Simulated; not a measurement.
# Lattice and modes of Cd(1−x)Hg(x)Te (zinc blende start), part 2 of 2

Aim: how do volume and zone-centre modes change with x in Cd(1−x)Hg(x)Te (zinc blende start)?

DFT PBEsol, scalar-relativistic, plane waves, PAW; PAW set soft_1.

So far, highest mode at the zone centre of this cell (no LO-TO term) (cm⁻¹): step 4 (modes of this member: x = 1) 132; step 7 (Cd3HgTe4, x 0.25) 147.

## (8) First relaxation: x = 0.75

The cell for x = 0.75 and its atoms are relaxed from a typed start.

System of this step: CdHg3Te4. Symmetry: P-43m, No. 215, cubic system. Conventional cell: a = 6.465 Å, b = 6.465 Å, c = 6.465 Å, α = 90.00°, β = 90.00°, γ = 90.00°. Nearest to Cd lie 4 Te at 2.80 Å. Nearest to Te lie 1 Cd at 2.80 Å and 3 Hg at 2.80 Å. Nearest to Hg lie 4 Te at 2.80 Å. Farther neighbours and most contacts between anions are not listed.

Input file input.yaml:

```yaml
crystal:
  lattice:
    - [6.465, 0.0, 0.0]
    - [0.0, 6.465, 0.0]
    - [0.0, 0.0, 6.465]
  atoms:
    - { symbol: Cd, position: [0.0, 0.5, 0.5] }
    - { symbol: Te, position: [0.25, 0.25, 0.25] }
    - { symbol: Te, position: [0.75, 0.75, 0.25] }
    - { symbol: Te, position: [0.75, 0.25, 0.75] }
    - { symbol: Te, position: [0.25, 0.75, 0.75] }
    - { symbol: Hg, position: [0.0, 0.0, 0.0] }
    - { symbol: Hg, position: [0.5, 0.5, 0.0] }
    - { symbol: Hg, position: [0.5, 0.0, 0.5] }
kpoints:
  mp_grid: { grid: [6, 6, 6], shift: [0.5, 0.5, 0.5] }
hamiltonian:
  xc: pbesol
  pseudopotentials: { kind: paw, paw: { folder: soft_1 }, xc_functional: pbe }
scf:
  occupations: { method: gaussian, width: 0.02 }
output:
  forces: true
  stress: true
  eigenvalues: true
relax:
  adjacent_minimum: "off"
  f_tol: 0.004
  max_steps: 80
  cell: { stress_tol: 0.04 }
```

Command:

```
$ dft run input.yaml --threads 4 --pin off --max-ram 16384MiB --backend cpu --events-out ev --progress --plain --runs-dir out
```

Numbers of over 12 decimals in the logs are rounded to 6 here.

Log:

```text
[...]
Crystal: 8 atoms, lattice volume = 270.213 Å³
Basis set: ecut = 420 eV, 5257 PW (Γ), exchange–correlation on 90×90×90 points (8 copies of the dense FFT grid, shifted against one another)
Bands: 87, of which v1, the nominal top of the filled ones, is band 72 counted from 1 (71 counted from 0)
Symmetry: 24 space group operations
[...]
k-points: 10 of 216 (time reversal used)
[...]
- [6.504799, 0, 0]
    - [0, 6.504799, 0]
    - [0, 0, 6.504799]
  atoms:
    - { symbol: Cd, position: [0, 0.5, 0.5] }
    - { symbol: Te, position: [0.249555, 0.250445, 0.250445] }
    - { symbol: Te, position: [0.750445, 0.749555, 0.250445] }
    - { symbol: Te, position: [0.750445, 0.250445, 0.749555] }
    - { symbol: Te, position: [0.249555, 0.749555, 0.749555] }
    - { symbol: Hg, position: [0, 0, 0] }
    - { symbol: Hg, position: [0.5, 0.5, 0] }
    - { symbol: Hg, position: [0.5, 0, 0.5] }
[key lines of the parts left out:]
SCF converged after 7 iterations
Free energy (F): -76802.059136 eV
Fermi energy:    8.223317 eV
P = ⅓ Tr σ = -0.0008 GPa (-0.008 kbar)
```

It took 36 s on 4 threads of Arm Neoverse V2, shared host; peak memory 0.86 GiB; 2.4 min of CPU time.

The steps of the relaxation:

```csv
step,energy less that of the first step (eV),largest force component (eV/Å),pressure (GPa),volume (Å³)
1,0.0000,0.0254,0.81,270.21
2,-0.0006,0.0426,-0.64,279.68
3,-0.0118,0.0074,-0.04,275.52
4,-0.0119,0.0080,0.03,275.06
5,-0.0120,0.0001,0.00,275.23
6*,-0.0129,0.0001,0.00,275.23
```

Relaxation steps marked * repeat the geometry before them on a plane-wave basis chosen anew for their cell, so energy and pressure can jump there.

The run keeps the 24 symmetry operations that it works with, so distortions that break them were not tested.

| conventional cell, symmetrised | before | after | change |
| --- | --- | --- | --- |
| a (Å) | 6.465 | 6.505 | +0.6 % |
| b (Å) | 6.465 | 6.505 | +0.6 % |
| c (Å) | 6.465 | 6.505 | +0.6 % |
| volume (Å³/atom) | 33.78 | 34.40 | +1.9 % |

The relaxation ends at 34.40 Å³/atom.

The cell grew by 1.9 % in volume. From the first step to the last the energy fell by 0.013 eV, across changes of basis, and the largest move was 0.005 Å (Te5 and 3 other atoms alike).

## (9) Relaxation of a member: x = 0.75

The relaxation for x = 0.75 is finished with tight tolerances.

input.yaml, the sections that differ from step 8:

```yaml
crystal:
  lattice:
    - [6.5047989166, 0.0, 0.0]
    - [0.0, 6.5047989166, 0.0]
    - [0.0, 0.0, 6.5047989166]
  atoms:
    - { symbol: Cd, position: [0.0, 0.5, 0.5] }
    - { symbol: Te, position: [0.2495551699, 0.2504448301, 0.2504448301] }
    - { symbol: Te, position: [0.7504448301, 0.7495551699, 0.2504448301] }
    - { symbol: Te, position: [0.7504448301, 0.2504448301, 0.7495551699] }
    - { symbol: Te, position: [0.2495551699, 0.7495551699, 0.7495551699] }
    - { symbol: Hg, position: [0.0, 0.0, 0.0] }
    - { symbol: Hg, position: [0.5, 0.5, 0.0] }
    - { symbol: Hg, position: [0.5, 0.0, 0.5] }
scf:
  occupations: { method: fixed }
relax:
  adjacent_minimum: "off"
  f_tol: 0.001
  max_steps: 60
  cell: { stress_tol: 0.01 }
# kpoints, hamiltonian, output: as in step 8
```

Log:

```text
[...]
Crystal: 8 atoms, lattice volume = 275.234 Å³
Basis set: ecut = 420 eV, 5449 PW (Γ), exchange–correlation on 90×90×90 points (8 copies of the dense FFT grid, shifted against one another)
Bands: 87, of which v1, the nominal top of the filled ones, is band 72 counted from 1 (71 counted from 0)
Symmetry: 24 space group operations
[...]
k-points: 10 of 216 (time reversal used)
[...]
atoms:
    - { symbol: Cd, position: [0.0, 0.5, 0.5] }
    - { symbol: Te, position: [0.2495551699, 0.2504448301, 0.2504448301] }
    - { symbol: Te, position: [0.750445, 0.7495551699, 0.2504448301] }
    - { symbol: Te, position: [0.750445, 0.2504448301, 0.7495551699] }
    - { symbol: Te, position: [0.2495551699, 0.7495551699, 0.7495551699] }
    - { symbol: Hg, position: [0.0, 0.0, 0.0] }
    - { symbol: Hg, position: [0.5, 0.5, 0.0] }
    - { symbol: Hg, position: [0.5, 0.0, 0.5] }
[key lines of the parts left out:]
SCF converged after 7 iterations
Free energy (F): -76802.059136 eV
Fermi energy:    7.918951 eV
P = ⅓ Tr σ = -0.0008 GPa (-0.008 kbar)
```

Elapsed: 14 s, on 4 threads; peak memory 0.84 GiB; 56 s of CPU time.

Little changed from the start: no atom moved by 0.005 Å and no cell edge by 0.1 %.

The largest force component left is 0.13 meV/Å.

## (10) Modes of this member: x = 0.75

The zone-centre modes follow for x = 0.75. This cell is a multiple of the primitive cell of the parent lattice, whose zone-edge modes fold onto its centre.

input.yaml, as its differences from that of step 9:

```diff
@@ -22,9 +22,4 @@
 output:
-  forces: true
-  stress: true
   eigenvalues: true
-relax:
-  adjacent_minimum: "off"
-  f_tol: 0.001
-  max_steps: 60
-  cell: { stress_tol: 0.01 }
+phonons:
+  method: dfpt
```

Log:

```text
[...]
Crystal: 8 atoms, lattice volume = 275.234 Å³
Basis set: ecut = 420 eV, 5449 PW (Γ), exchange–correlation on 96×96×96 points (8 copies of the dense FFT grid, shifted against one another)
Bands: 87, of which v1, the nominal top of the filled ones, is band 72 counted from 1 (71 counted from 0)
Symmetry: 24 space group operations
k-points: 108 of 216 (irreducible under 1 space group operation, time reversal used)
[...]
k-point 1: bands = [... 68 lower, 6.0518, 6.1574, 7.5656, 7.6116, 9.2051, 10.0691, 10.3386, 10.7466, ... 11 higher]
  k-point 2: bands = [... 68 lower, 6.4488, 6.5388, 7.0314, 7.0563, 9.8811, 10.1799, 10.9142, 11.0466, ... 11 higher]
  k-point 107: bands = [... 68 lower, 6.4488, 6.5388, 7.0314, 7.0563, 9.8811, 10.1799, 10.9142, 11.0466, ... 11 higher]
[...]
ASR residual: 1.087e-4 → 0.000e0 eV/Å²; symmetrization residual: 3.378e-5 eV/Å²
[...]
[key lines of the parts left out:]
SCF converged after 12 iterations
Free energy (F): -76802.059136 eV
Fermi energy:    7.918951 eV
```

Run time: 6.6 min. Hardware: 4 threads; peak memory 6 GiB.

Without the LO-TO term. Patterns of degenerate modes are one choice out of their space. Modes at Γ, with each element's share of the kinetic energy:

```
mode  frequency (cm⁻¹)  Cd %  Te %  Hg %
   1               0.0     9    42    49
   2               0.0     9    42    49
   3               0.0     9    42    49
   4              18.2     0    22    78
   5              18.2     0    22    78
   6              18.2     0    22    78
   7              25.3    27    29    44
   8              25.3    27    29    44
   9              25.3    27    29    44
  10              96.1    14    10    76
  11              96.1    14    10    76
  12              96.1    14    10    76
  13             116.7    10    60    30
  14             116.7    10    60    30
  15             116.7    10    60    30
  16             126.6     0   100     0
  17             126.6     0   100     0
  18             127.0     0   100     0
  19             132.3     0    78    22
  20             132.3     0    78    22
  21             132.3     0    78    22
  22             144.4    40    59     2
  23             144.4    40    59     2
  24             144.4    40    59     2
```

Without the field, and with the three translations set apart, the lowest mode of the cell is real, 18.2 cm⁻¹, and the highest lies at 144.4 cm⁻¹.

Between step 4 and this run (CdHg3Te4 and x 0.75) the value for the highest mode at the zone centre of this cell (no LO-TO term) moves from 132 cm⁻¹ to 144 cm⁻¹ (+9 %).

## (11) The series together

The members are set side by side, also those not shown above.

One ordering for each x. Cells along the composition range:

| x | space group | volume (Å³/atom) | first cell vector (Å) | third cell vector (Å) |
| --- | --- | --- | --- | --- |
| 0.25 | P-43m | 34.24 | 6.495 | 6.495 |
| 0.5 | P-4m2 | 34.33 | 6.503 | 6.492 |
| 0.75 | P-43m | 34.4 | 6.505 | 6.505 |
| 1 | F-43m | 34.48 | 6.51 | 6.51 |

Levels at the zone centre of the cell, translations apart; modes folded in from the zone edge are among them, so a column need not follow one mode. Zone-centre values along the composition range:

| x | lowest level (cm⁻¹) | highest level (cm⁻¹) |
| --- | --- | --- |
| 0.25 | 25.25 | 147.4 |
| 0.5 | 17.85 | 147.3 |
| 0.75 | 18.19 | 144.4 |
| 1 | 18.49 | 132.3 |

## (12) Outcome

- members: 4
- highest level (no LO-TO term), x = 0.25: 147.4 cm⁻¹
- highest level (no LO-TO term), x = 1: 132.3 cm⁻¹

**Reading.** The volume goes from 34.24 Å³/atom at x = 0.25 to 34.48 at x = 1. An end member is missing, so no mixing energy is given. A cell of 8 atoms repeats one ordering, while a real alloy is disordered, so its lines broaden and gaps and mixing energies differ. These are harmonic frequencies at zero temperature: anharmonic shifts, linewidths and thermal expansion are left out. Spin-orbit coupling is left out, which can matter for the heavy elements here. The PAW files were made for PBE; the program adapts parts of them to the functional of the run, but their partial waves stay those of PBE, an approximation that was not tested in this session. The k mesh is shifted off Γ, so the gap on the mesh misses a band edge that lies there.

[Logs are printed without paths, hosts, clocks, repeated set-up lines and the standing remarks that a program may print on its own settings, such as how far it seeks lower states.]

[Hosts, paths, dates, database ids (printed as entryN), source tags and the programs' standing remarks are cut or masked in the printed files.]
